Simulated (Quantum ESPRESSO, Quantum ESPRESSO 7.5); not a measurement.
## 1T-PtTe2, 1 layer: a series in biaxial strain

What law, if any, do the results for 1T-PtTe2, 1 layer follow against biaxial strain?

Method: plane-wave DFT, PBE, GBRV ultrasoft pseudopotentials, in Quantum ESPRESSO 7.5.

This is a report of a sequence of runs, with most program output left out.

### 1. Starting point

The cell holds 3 atoms: 2 Te and 1 Pt. Its edges and angles: a = 4.020 Å, b = 4.020 Å, c = 17.448 Å, α = 90.0°, β = 90.0°, γ = 120.0°. It derives from PtTe2. Vacuum lies along c.

Set-up: Cell and atoms are first relaxed; each strained cell is then held and the atoms relax in it. A periodic run with 15 Å of vacuum in the starting cell gives the vacuum levels, and bands follow along a path. The bands are repeated with spin-orbit coupling and fully relativistic files.

Members -2, -1, 0, 1 and 2 took the same steps and show in the table alone.

### 2. Variable-cell relaxation of the reference

What the set-up leaves free in this member is relaxed.

File ref.relax.in:

```
&control
  prefix = 'ref.relax'
  outdir = './out'
  pseudo_dir = './pseudo'
  nstep = 80
  forc_conv_thr = 0.0004
  calculation = 'vc-relax'
  etot_conv_thr = 1e-06
/
&system
  ibrav = 0
  nat = 3
  ntyp = 2
  ecutwfc = 50
  ecutrho = 250
  occupations = 'smearing'
  smearing = 'fd'
  degauss = 0.004
/
&electrons
  conv_thr = 1e-09
  mixing_beta = 0.4
  electron_maxstep = 120
  mixing_mode = 'plain'
/
&ions
/
&cell
  cell_dofree = '2Dxy'
  press_conv_thr = 0.3
/
ATOMIC_SPECIES
  Te  127.6000  te_pbe_v1.uspp.F.UPF
  Pt  195.0840  pt_pbe_v1.4.uspp.F.UPF
CELL_PARAMETERS angstrom
  4.02000000000000 0.00000000000000 0.00000000000000
  -2.01000000000000 3.48142212321344 0.00000000000000
  0.00000000000000 0.00000000000000 17.44832677557552
ATOMIC_POSITIONS crystal
  Te  0.666666666700 0.333333333300 0.429840642972
  Pt  0.000000000000 0.000000000000 0.500000000000
  Te  0.333333333300 0.666666666700 0.570159357028
K_POINTS automatic
  12 12 1 0 0 0
```

On the command line:

```
> OMP_NUM_THREADS=1 mpirun -n 4 pw.x -nk 4 -in ref.relax.in > ref.relax.out
```

Elapsed: 3.4 min, on 4 MPI ranks of Arm Neoverse V2, shared host; peak memory 0.78 GiB; 14 min of CPU time.

Relaxation path:

| step | energy less that of the first step (eV) | largest force (eV/Å) | volume (Å³) |
| --- | --- | --- | --- |
| 1 | 0.0000 | 2.2347 | 244.19 |
| 2 | -0.2194 | 1.4149 | 247.22 |
| 3 | -0.3444 | 0.6426 | 250.09 |
| 4 | -0.3752 | 0.1435 | 251.75 |
| 5 | -0.3771 | 0.0636 | 251.64 |
| 6 | -0.3794 | 0.0017 | 251.03 |
| 7 | -0.3828 | 0.0635 | 249.48 |
| 8 | -0.3858 | 0.0794 | 247.17 |
| 9 | -0.3867 | 0.0391 | 246.03 |
| 10 | -0.3868 | 0.0067 | 245.88 |
| 11 | -0.3869 | 0.0002 | 245.95 |
| 12 | -0.3870 | 0.0002 | 245.95 |

| cell as run | before | after | change |
| --- | --- | --- | --- |
| a (Å) | 4.020 | 4.034 | +0.4 % |
| b (Å) | 4.020 | 4.034 | +0.4 % |

The atoms that moved most (Å, along periodic axes as changes of fractional coordinates times the final cell, across vacuum about the mean position):

| atom | dx | dy | dz | length |
| --- | --- | --- | --- | --- |
| Te1 | 0.000 | 0.000 | -0.174 | 0.174 |
| Te3 | 0.000 | 0.000 | 0.174 | 0.174 |

The relaxed structure:

```xyz
3
Lattice="4.0344 0.0000 0.0000 -2.0172 3.4939 0.0000 0.0000 0.0000 17.4483" Properties=species:S:1:pos:R:3
Te    2.0172    1.1646    7.3264
Pt    0.0000    0.0000    8.7242
Te    0.0000    2.3293   10.1220
```

 The last row is no step: it is a fresh SCF in the final cell with a new plane-wave basis, -0 meV from the row before.

Read from the output:

```
free energy  : -3588.6925 eV
Fermi energy : 0.1375 eV
```

### 3. Relaxation with pw.x, -4 %

File m0.relax.in:

```
&control
  prefix = 'm0.relax'
  outdir = './out'
  pseudo_dir = './pseudo'
  nstep = 40
  forc_conv_thr = 0.0003
  calculation = 'relax'
  tstress = .true.
/
&system
  ibrav = 0
  nat = 3
  ntyp = 2
  ecutwfc = 50
  ecutrho = 250
  occupations = 'smearing'
  smearing = 'fd'
  degauss = 0.002
/
&electrons
  conv_thr = 1e-09
  mixing_beta = 0.4
  electron_maxstep = 120
  mixing_mode = 'plain'
/
&ions
/
ATOMIC_SPECIES
  Te  127.6000  te_pbe_v1.uspp.F.UPF
  Pt  195.0840  pt_pbe_v1.4.uspp.F.UPF
CELL_PARAMETERS angstrom
  3.87303004320000 0.00000000000000 0.00000000000000
  -1.93651502208000 3.35414240736000 0.00000000000000
  0.00000000000000 0.00000000000000 17.44832677600000
ATOMIC_POSITIONS crystal
  Te  0.666666666700 0.333333333300 0.419889915500
  Pt  0.000000000000 0.000000000000 0.500000000000
  Te  0.333333333300 0.666666666700 0.580110084500
K_POINTS automatic
  12 12 1 0 0 0
```

On the command line:

```
> OMP_NUM_THREADS=1 mpirun -n 4 pw.x -nk 4 -in m0.relax.in > m0.relax.out
```

The job ended after 81 s (4 MPI ranks; peak memory 0.58 GiB).

The steps of the relaxation:

| step | energy less that of the first step (eV) | largest force (eV/Å) |
| --- | --- | --- |
| 1 | 0.0000 | 1.0960 |
| 2 | -0.0428 | 0.8018 |
| 3 | -0.0748 | 0.4939 |
| 4 | -0.0954 | 0.0637 |
| 5 | -0.0957 | 0.0033 |

The atoms that moved most (Å):

| atom | dx | dy | dz | length |
| --- | --- | --- | --- | --- |
| Te1 | 0.000 | 0.000 | -0.090 | 0.090 |
| Te3 | 0.000 | 0.000 | 0.090 | 0.090 |

The relaxed structure:

```xyz
3
Lattice="3.8730 0.0000 0.0000 -1.9365 3.3541 0.0000 0.0000 0.0000 17.4483" Properties=species:S:1:pos:R:3
Te    1.9365    1.1180    7.2363
Pt    0.0000    0.0000    8.7242
Te    0.0000    2.2361   10.2120
```

The relaxation lowers the energy by 32 meV an atom.

Numbers from this step:

```
free energy             : -3588.5718 eV
energy at zero smearing : -3588.5716 eV
Fermi energy            : 0.68 eV
```

### 4. SCF with pw.x, -4 %

The self-consistent run of this member.

File m0.scf.in:

```
&control
  prefix = 'm0.scf'
  outdir = './out'
  pseudo_dir = './pseudo'
  calculation = 'scf'
  tprnfor = .true.
/
&system
  ibrav = 0
  nat = 3
  ntyp = 2
  ecutwfc = 40
  ecutrho = 200
  occupations = 'smearing'
  smearing = 'fd'
  degauss = 0.002
  nbnd = 18
/
&electrons
  conv_thr = 1e-09
  mixing_beta = 0.4
  electron_maxstep = 120
  mixing_mode = 'plain'
/
ATOMIC_SPECIES
  Te  127.6000  te_pbe_v1.uspp.F.UPF
  Pt  195.0840  pt_pbe_v1.4.uspp.F.UPF
CELL_PARAMETERS angstrom
  3.87303004320000 0.00000000000000 0.00000000000000
  -1.93651502208000 3.35414240736000 0.00000000000000
  0.00000000000000 0.00000000000000 17.44832677600000
ATOMIC_POSITIONS crystal
  Te  0.666666666700 0.333333333300 0.414726383500
  Pt  0.000000000000 0.000000000000 0.500000000000
  Te  0.333333333300 0.666666666700 0.585273616500
K_POINTS automatic
  12 12 1 0 0 0
```

On the command line:

```
> OMP_NUM_THREADS=1 mpirun -n 4 pw.x -nk 4 -in m0.scf.in > m0.scf.out
```

Run time: 14 s. Hardware: 4 MPI ranks; peak memory 0.65 GiB; 55 s of CPU time.

Read from the output:

```
free energy                          : -3588.5514 eV
energy at zero smearing              : -3588.5512 eV
Fermi energy                         : 0.6801 eV
valence top, on the run's zero       : 0.5790 eV
conduction bottom, on the run's zero : 0.8031 eV
gap by band count                    : 0.2241 eV
```

### 5. Potential by pp.x, -4 %

plot_num = 11 writes the bare and Hartree potential, from which vacuum levels or, in a crystal, the mean potential are read.

File m0.pot.in:

```
&inputpp
  prefix = 'm0.scf'
  outdir = './out'
  filplot = 'm0.pot.dat'
  plot_num = 11
/
```

On the command line:

```
> OMP_NUM_THREADS=1 mpirun -n 4 pp.x -in m0.pot.in > m0.pot.out
```

It took 0.91 s on 4 MPI ranks; peak memory 0.09 GiB; 3.3 s of CPU time.

This step gave:

| Quantity | Value |
| --- | --- |
| slope of the potential above | 3.47e-4 eV/Å |
| upper vacuum line continued to the top atoms, over the valence top | 4.378 eV |
| slope of the potential below | -2.45e-4 eV/Å |
| lower vacuum line continued to the bottom atoms, over the valence top | 4.378 eV |
| vacuum level at the upper face over the valence top of the mesh | 4.380 eV |
| vacuum level at the lower face over the valence top of the mesh | 4.380 eV |

Electrostatic potential energy of an electron; zero at the highest filled level of the SCF mesh. Table of potential energy, planar mean by z:

| z (Å) | potential energy, planar mean (eV) |
| --- | --- |
| 0 | 4.38 |
| 1 | 4.38 |
| 2 | 4.38 |
| 3 | 4.38 |
| 4 | 4.37 |
| 5 | 4.25 |
| 6 | 2.50 |
| 7 | 15.7 |
| 8 | -2.78 |
| 9 | -11.3 |
| 10 | 15.7 |
| 11 | 1.98 |
| 12 | 3.95 |
| 13 | 4.35 |
| 14 | 4.38 |
| 15 | 4.38 |
| 16 | 4.38 |
| 17 | 4.38 |

### 6. Bands along a path, -4 %

Bands along a path place the edges.

m0.bands.in is the input of step 4 with these lines changed:

```diff
@@ -1,7 +1,6 @@
 &control
-  prefix = 'm0.scf'
+  prefix = 'm0.bands'
   outdir = './out'
   pseudo_dir = './pseudo'
-  calculation = 'scf'
-  tprnfor = .true.
+  calculation = 'bands'
 /
@@ -16,6 +15,6 @@
   degauss = 0.002
-  nbnd = 18
+  nbnd = 20
 /
 &electrons
-  conv_thr = 1e-09
+  conv_thr = 1e-07
   mixing_beta = 0.4
@@ -35,3 +34,7 @@
   Te  0.333333333300 0.666666666700 0.585273616500
-K_POINTS automatic
-  12 12 1 0 0 0
+K_POINTS crystal_b
+4
+  0.0000000000 0.0000000000 0.0000000000 12
+  0.5000000000 0.0000000000 0.0000000000 12
+  0.3333333333 0.3333333333 0.0000000000 12
+  0.0000000000 0.0000000000 0.0000000000 1
```

On the command line:

```
> cp -r out/m0.scf.save out/m0.bands.save
> cp out/m0.scf.xml out/m0.bands.xml
> OMP_NUM_THREADS=1 mpirun -n 4 pw.x -nk 4 -in m0.bands.in > m0.bands.out
```

It took 16 s on 4 MPI ranks; peak memory 0.34 GiB; 65 s of CPU time.

This step gave:

```
valence top, on the run's zero       : 0.5789 eV
conduction bottom, on the run's zero : 0.8030 eV
```

Band numbers count within the set of bands kept for display. Electronic bands along the path, in eV, zero at the highest filled level of the SCF mesh; v1 is the highest filled band, c1 the lowest empty one:

| point | v4 | v3 | v2 | v1 | c1 | c2 | c3 | c4 |
| --- | --- | --- | --- | --- | --- | --- | --- | --- |
| Γ | -2.47 | -1.32 | 0.00 | 0.00 | 2.24 | 2.24 | 3.38 | 3.92 |
| halfway | -3.12 | -1.48 | -1.10 | -0.70 | 0.50 | 1.76 | 3.83 | 4.37 |
| M | -3.11 | -2.83 | -2.20 | -2.02 | 1.32 | 1.78 | 2.88 | 4.60 |
| halfway | -3.15 | -3.14 | -1.99 | -1.81 | 0.74 | 1.19 | 3.62 | 5.48 |
| K | -3.32 | -3.13 | -1.88 | -1.88 | 0.65 | 0.65 | 3.80 | 6.10 |
| halfway | -3.13 | -1.64 | -1.55 | -0.76 | 0.60 | 1.14 | 4.61 | 4.76 |
| Γ | -2.47 | -1.32 | 0.00 | 0.00 | 2.24 | 2.24 | 3.38 | 3.92 |

Along this path the valence top lies at Γ and the conduction bottom between K and Γ.

### 7. Ground state, -4 %

Level of this step: plane-wave DFT, PBE, PseudoDojo fully relativistic norm-conserving pseudopotentials (Quantum ESPRESSO 7.5).

m0.soc.in is the input of step 4 with these lines changed:

```diff
@@ -1,3 +1,3 @@
 &control
-  prefix = 'm0.scf'
+  prefix = 'm0.soc'
   outdir = './out'
@@ -11,4 +11,4 @@
   ntyp = 2
-  ecutwfc = 40
-  ecutrho = 200
+  ecutwfc = 76
+  ecutrho = 304
   occupations = 'smearing'
@@ -16,6 +16,8 @@
   degauss = 0.002
-  nbnd = 18
+  noncolin = .true.
+  lspinorb = .true.
+  nbnd = 56
 /
 &electrons
-  conv_thr = 1e-09
+  conv_thr = 1e-07
   mixing_beta = 0.4
@@ -25,4 +27,4 @@
 ATOMIC_SPECIES
-  Te  127.6000  te_pbe_v1.uspp.F.UPF
-  Pt  195.0840  pt_pbe_v1.4.uspp.F.UPF
+  Te  127.6000  Te.dojo-fr-pbe-0.4-standard.upf
+  Pt  195.0840  Pt.dojo-fr-pbe-0.4-standard.upf
 CELL_PARAMETERS angstrom
@@ -36,2 +38,2 @@
 K_POINTS automatic
-  12 12 1 0 0 0
+  6 6 1 0 0 0
```

On the command line:

```
> OMP_NUM_THREADS=1 mpirun -n 4 pw.x -nk 2 -in m0.soc.in > m0.soc.out
```

Elapsed: 75 s, on 4 MPI ranks; peak memory 1.1 GiB.

Read from the output:

- free energy: -9264.5680 eV
- energy at zero smearing: -9264.5670 eV
- Fermi energy: 1.993 eV
- valence top, on the run's zero: 1.945 eV
- conduction bottom, on the run's zero: 2.119 eV
- gap by band count: 0.1732 eV

### 8. Bands along a path, -4 %

File m0.soc.bands.in:

```
&control
  prefix = 'm0.soc.bands'
  outdir = './out'
  pseudo_dir = './pseudo'
  calculation = 'bands'
/
&system
  ibrav = 0
  nat = 3
  ntyp = 2
  ecutwfc = 76
  ecutrho = 304
  occupations = 'smearing'
  smearing = 'fd'
  degauss = 0.002
  noncolin = .true.
  lspinorb = .true.
  nbnd = 56
/
&electrons
  conv_thr = 1e-07
  mixing_beta = 0.4
  electron_maxstep = 120
  mixing_mode = 'plain'
/
ATOMIC_SPECIES
  Te  127.6000  Te.dojo-fr-pbe-0.4-standard.upf
  Pt  195.0840  Pt.dojo-fr-pbe-0.4-standard.upf
CELL_PARAMETERS angstrom
  3.87303004320000 0.00000000000000 0.00000000000000
  -1.93651502208000 3.35414240736000 0.00000000000000
  0.00000000000000 0.00000000000000 17.44832677600000
ATOMIC_POSITIONS crystal
  Te  0.666666666700 0.333333333300 0.414726383500
  Pt  0.000000000000 0.000000000000 0.500000000000
  Te  0.333333333300 0.666666666700 0.585273616500
K_POINTS crystal_b
4
  0.0000000000 0.0000000000 0.0000000000 10
  0.5000000000 0.0000000000 0.0000000000 10
  0.3333333333 0.3333333333 0.0000000000 10
  0.0000000000 0.0000000000 0.0000000000 1
```

On the command line:

```
> cp -r out/m0.soc.save out/m0.soc.bands.save
> cp out/m0.soc.xml out/m0.soc.bands.xml
> OMP_NUM_THREADS=1 mpirun -n 4 pw.x -nk 4 -in m0.soc.bands.in > m0.soc.bands.out
```

Elapsed: 2.9 min, on 4 MPI ranks; peak memory 1.2 GiB; 12 min of CPU time.

Numbers from this step:

- valence top, on the run's zero: 1.946 eV
- conduction bottom, on the run's zero: 1.793 eV

Band numbers count within the set of bands kept for display. Electronic bands along the path, in eV, zero at the highest filled level of the SCF mesh; # counts the bands kept:

| point | #15 | #16 | #17 | #18 | #19 | #20 | #21 | #22 |
| --- | --- | --- | --- | --- | --- | --- | --- | --- |
| Γ | -0.66 | -0.66 | 0.00 | 0.00 | 1.65 | 1.65 | 2.01 | 2.01 |
| halfway | -1.61 | -1.61 | -0.93 | -0.93 | 0.11 | 0.11 | 1.35 | 1.35 |
| M | -2.91 | -2.91 | -2.18 | -2.18 | 0.92 | 0.92 | 1.38 | 1.38 |
| halfway | -2.43 | -2.43 | -2.10 | -2.10 | 0.35 | 0.35 | 0.80 | 0.80 |
| K | -2.32 | -2.32 | -2.16 | -2.16 | 0.24 | 0.24 | 0.28 | 0.28 |
| halfway | -1.93 | -1.93 | -1.09 | -1.09 | 0.20 | 0.20 | 0.76 | 0.76 |
| Γ | -0.66 | -0.66 | 0.00 | 0.00 | 1.65 | 1.65 | 2.01 | 2.01 |

By band count these two levels touch or overlap: there is no gap, and they are no band edges.

### 9. Relaxing the ions, -3 %

Level of this step: plane-wave DFT, PBE, GBRV ultrasoft pseudopotentials (Quantum ESPRESSO 7.5).

File m1.relax.in:

```
&control
  prefix = 'm1.relax'
  outdir = './out'
  pseudo_dir = './pseudo'
  nstep = 40
  forc_conv_thr = 0.0003
  calculation = 'relax'
  tstress = .true.
/
&system
  ibrav = 0
  nat = 3
  ntyp = 2
  ecutwfc = 50
  ecutrho = 250
  occupations = 'smearing'
  smearing = 'fd'
  degauss = 0.002
/
&electrons
  conv_thr = 1e-09
  mixing_beta = 0.4
  electron_maxstep = 120
  mixing_mode = 'plain'
/
&ions
/
ATOMIC_SPECIES
  Te  127.6000  te_pbe_v1.uspp.F.UPF
  Pt  195.0840  pt_pbe_v1.4.uspp.F.UPF
CELL_PARAMETERS angstrom
  3.91337410615000 0.00000000000000 0.00000000000000
  -1.95668705356000 3.38908139077000 0.00000000000000
  0.00000000000000 0.00000000000000 17.44832677600000
ATOMIC_POSITIONS crystal
  Te  0.666666666700 0.333333333300 0.419889915500
  Pt  0.000000000000 0.000000000000 0.500000000000
  Te  0.333333333300 0.666666666700 0.580110084500
K_POINTS automatic
  12 12 1 0 0 0
```

On the command line:

```
> OMP_NUM_THREADS=1 mpirun -n 4 pw.x -nk 4 -in m1.relax.in > m1.relax.out
```

Wall time 84 s (4 MPI ranks); peak memory 0.62 GiB.

Relaxation path:

| step | energy less that of the first step (eV) | largest force (eV/Å) |
| --- | --- | --- |
| 1 | 0.0000 | 0.7797 |
| 2 | -0.0218 | 0.5816 |
| 3 | -0.0386 | 0.3713 |
| 4 | -0.0503 | 0.0707 |
| 5 | -0.0507 | 0.0026 |

The atoms that moved most (Å):

| atom | dx | dy | dz | length |
| --- | --- | --- | --- | --- |
| Te1 | 0.000 | 0.000 | -0.066 | 0.066 |
| Te3 | 0.000 | 0.000 | 0.066 | 0.066 |

The relaxed structure:

```
CELL_PARAMETERS angstrom
3.91337 0.00000 0.00000
-1.95669 3.38908 0.00000
0.00000 0.00000 17.44833
ATOMIC_POSITIONS crystal
Te 0.66667 0.33333 0.41608
Pt 0.00000 0.00000 0.50000
Te 0.33333 0.66667 0.58392
```

The relaxation lowers the energy by 17 meV an atom.

Read from the output:

| Quantity | Value |
| --- | --- |
| free energy | -3588.6248 eV |
| Fermi energy | 0.5418 eV |

### 10. Self-consistent run, -3 %

File m1.scf.in:

```
&control
  prefix = 'm1.scf'
  outdir = './out'
  pseudo_dir = './pseudo'
  calculation = 'scf'
  tprnfor = .true.
/
&system
  ibrav = 0
  nat = 3
  ntyp = 2
  ecutwfc = 40
  ecutrho = 200
  occupations = 'smearing'
  smearing = 'fd'
  degauss = 0.002
  nbnd = 18
/
&electrons
  conv_thr = 1e-09
  mixing_beta = 0.4
  electron_maxstep = 120
  mixing_mode = 'plain'
/
ATOMIC_SPECIES
  Te  127.6000  te_pbe_v1.uspp.F.UPF
  Pt  195.0840  pt_pbe_v1.4.uspp.F.UPF
CELL_PARAMETERS angstrom
  3.91337410615000 0.00000000000000 0.00000000000000
  -1.95668705356000 3.38908139077000 0.00000000000000
  0.00000000000000 0.00000000000000 17.44832677600000
ATOMIC_POSITIONS crystal
  Te  0.666666666700 0.333333333300 0.416084264100
  Pt  0.000000000000 0.000000000000 0.500000000000
  Te  0.333333333300 0.666666666700 0.583915735900
K_POINTS automatic
  12 12 1 0 0 0
```

On the command line:

```
> OMP_NUM_THREADS=1 mpirun -n 4 pw.x -nk 4 -in m1.scf.in > m1.scf.out
```

Wall time 14 s (4 MPI ranks); peak memory 0.48 GiB; 57 s of CPU time.

Read from the output:

* free energy: -3588.6043 eV
* Fermi energy: 0.542 eV
* valence top, on the run's zero: 0.3641 eV
* conduction bottom, on the run's zero: 0.7416 eV
* gap by band count: 0.3774 eV

### 11. SCF with pw.x, -3 %

Level of this step: plane-wave DFT, PBE, PseudoDojo fully relativistic norm-conserving pseudopotentials (Quantum ESPRESSO 7.5).

m1.soc.in is the input of step 10 with these lines changed:

```diff
@@ -1,3 +1,3 @@
 &control
-  prefix = 'm1.scf'
+  prefix = 'm1.soc'
   outdir = './out'
@@ -11,4 +11,4 @@
   ntyp = 2
-  ecutwfc = 40
-  ecutrho = 200
+  ecutwfc = 76
+  ecutrho = 304
   occupations = 'smearing'
@@ -16,6 +16,8 @@
   degauss = 0.002
-  nbnd = 18
+  noncolin = .true.
+  lspinorb = .true.
+  nbnd = 56
 /
 &electrons
-  conv_thr = 1e-09
+  conv_thr = 1e-07
   mixing_beta = 0.4
@@ -25,4 +27,4 @@
 ATOMIC_SPECIES
-  Te  127.6000  te_pbe_v1.uspp.F.UPF
-  Pt  195.0840  pt_pbe_v1.4.uspp.F.UPF
+  Te  127.6000  Te.dojo-fr-pbe-0.4-standard.upf
+  Pt  195.0840  Pt.dojo-fr-pbe-0.4-standard.upf
 CELL_PARAMETERS angstrom
@@ -36,2 +38,2 @@
 K_POINTS automatic
-  12 12 1 0 0 0
+  6 6 1 0 0 0
```

On the command line:

```
> OMP_NUM_THREADS=1 mpirun -n 4 pw.x -nk 2 -in m1.soc.in > m1.soc.out
```

Run time: 77 s. Hardware: 4 MPI ranks; peak memory 1.1 GiB.

This step gave:

- free energy: -9264.6211 eV
- energy at zero smearing: -9264.6210 eV
- Fermi energy: 1.828 eV
- valence top, on the run's zero: 1.712 eV
- conduction bottom, on the run's zero: 2.022 eV
- gap by band count: 0.3097 eV

### 12. Relaxation with pw.x, 3 %

Level of this step: plane-wave DFT, PBE, GBRV ultrasoft pseudopotentials (Quantum ESPRESSO 7.5).

File m7.relax.in:

```
&control
  prefix = 'm7.relax'
  outdir = './out'
  pseudo_dir = './pseudo'
  nstep = 40
  forc_conv_thr = 0.0003
  calculation = 'relax'
  tstress = .true.
/
&system
  ibrav = 0
  nat = 3
  ntyp = 2
  ecutwfc = 50
  ecutrho = 250
  occupations = 'smearing'
  smearing = 'fd'
  degauss = 0.002
/
&electrons
  conv_thr = 1e-09
  mixing_beta = 0.4
  electron_maxstep = 120
  mixing_mode = 'plain'
/
&ions
/
ATOMIC_SPECIES
  Te  127.6000  te_pbe_v1.uspp.F.UPF
  Pt  195.0840  pt_pbe_v1.4.uspp.F.UPF
CELL_PARAMETERS angstrom
  4.15543848385000 0.00000000000000 0.00000000000000
  -2.07771924244000 3.59871529123000 0.00000000000000
  0.00000000000000 0.00000000000000 17.44832677600000
ATOMIC_POSITIONS crystal
  Te  0.666666666700 0.333333333300 0.419889915500
  Pt  0.000000000000 0.000000000000 0.500000000000
  Te  0.333333333300 0.666666666700 0.580110084500
K_POINTS automatic
  12 12 1 0 0 0
```

On the command line:

```
> OMP_NUM_THREADS=1 mpirun -n 4 pw.x -nk 4 -in m7.relax.in > m7.relax.out
```

Elapsed: 1.8 min, on 4 MPI ranks; peak memory 0.8 GiB.

The steps of the relaxation:

| step | energy less that of the first step (eV) | largest force (eV/Å) |
| --- | --- | --- |
| 1 | 0.0000 | 0.5715 |
| 2 | -0.0122 | 0.4680 |
| 3 | -0.0228 | 0.3514 |
| 4 | -0.0330 | 0.1714 |
| 5 | -0.0361 | 0.0057 |
| 6 | -0.0361 | 0.0001 |

The atoms that moved most (Å):

| atom | dx | dy | dz | length |
| --- | --- | --- | --- | --- |
| Te1 | 0.000 | 0.000 | 0.062 | 0.062 |
| Te3 | 0.000 | 0.000 | -0.062 | 0.062 |

The relaxed structure:

```xyz
3
Lattice="4.1554 0.0000 0.0000 -2.0777 3.5987 0.0000 0.0000 0.0000 17.4483" Properties=species:S:1:pos:R:3
Te    2.0777    1.1996    7.3884
Pt    0.0000    0.0000    8.7242
Te    0.0000    2.3991   10.0600
```

The relaxation lowers the energy by 12 meV an atom.

This step gave:

- free energy: -3588.6323 eV
- Fermi energy: -0.1783 eV

### 13. Self-consistent run, 3 %

File m7.scf.in:

```
&control
  prefix = 'm7.scf'
  outdir = './out'
  pseudo_dir = './pseudo'
  calculation = 'scf'
  tprnfor = .true.
/
&system
  ibrav = 0
  nat = 3
  ntyp = 2
  ecutwfc = 40
  ecutrho = 200
  occupations = 'smearing'
  smearing = 'fd'
  degauss = 0.002
  nbnd = 18
/
&electrons
  conv_thr = 1e-09
  mixing_beta = 0.4
  electron_maxstep = 120
  mixing_mode = 'plain'
/
ATOMIC_SPECIES
  Te  127.6000  te_pbe_v1.uspp.F.UPF
  Pt  195.0840  pt_pbe_v1.4.uspp.F.UPF
CELL_PARAMETERS angstrom
  4.15543848385000 0.00000000000000 0.00000000000000
  -2.07771924244000 3.59871529123000 0.00000000000000
  0.00000000000000 0.00000000000000 17.44832677600000
ATOMIC_POSITIONS crystal
  Te  0.666666666700 0.333333333300 0.423442874000
  Pt  0.000000000000 0.000000000000 0.500000000000
  Te  0.333333333300 0.666666666700 0.576557126000
K_POINTS automatic
  12 12 1 0 0 0
```

On the command line:

```
> OMP_NUM_THREADS=1 mpirun -n 4 pw.x -nk 4 -in m7.scf.in > m7.scf.out
```

Elapsed: 15 s, on 4 MPI ranks; peak memory 0.52 GiB; 61 s of CPU time.

This step gave:

```
free energy                          : -3588.6124 eV
Fermi energy                         : -0.1781 eV
valence top, on the run's zero       : -0.5570 eV
conduction bottom, on the run's zero : 0.1809 eV
gap by band count                    : 0.7380 eV
```

[end of part 1 of 2]

[Logs are printed without paths, hosts, clocks, repeated set-up lines and the standing remarks that a program may print on its own settings, such as how far it seeks lower states.]

[Hosts, paths, dates, database ids (printed as entryN), source tags and the programs' standing remarks are cut or masked in the printed files.]

[Maps of the electrostatic potential energy from the unnamed code leave out the sawtooth potential of an applied field or a dipole correction, so their vacuum need not be flat; planar profiles and work functions include it.]
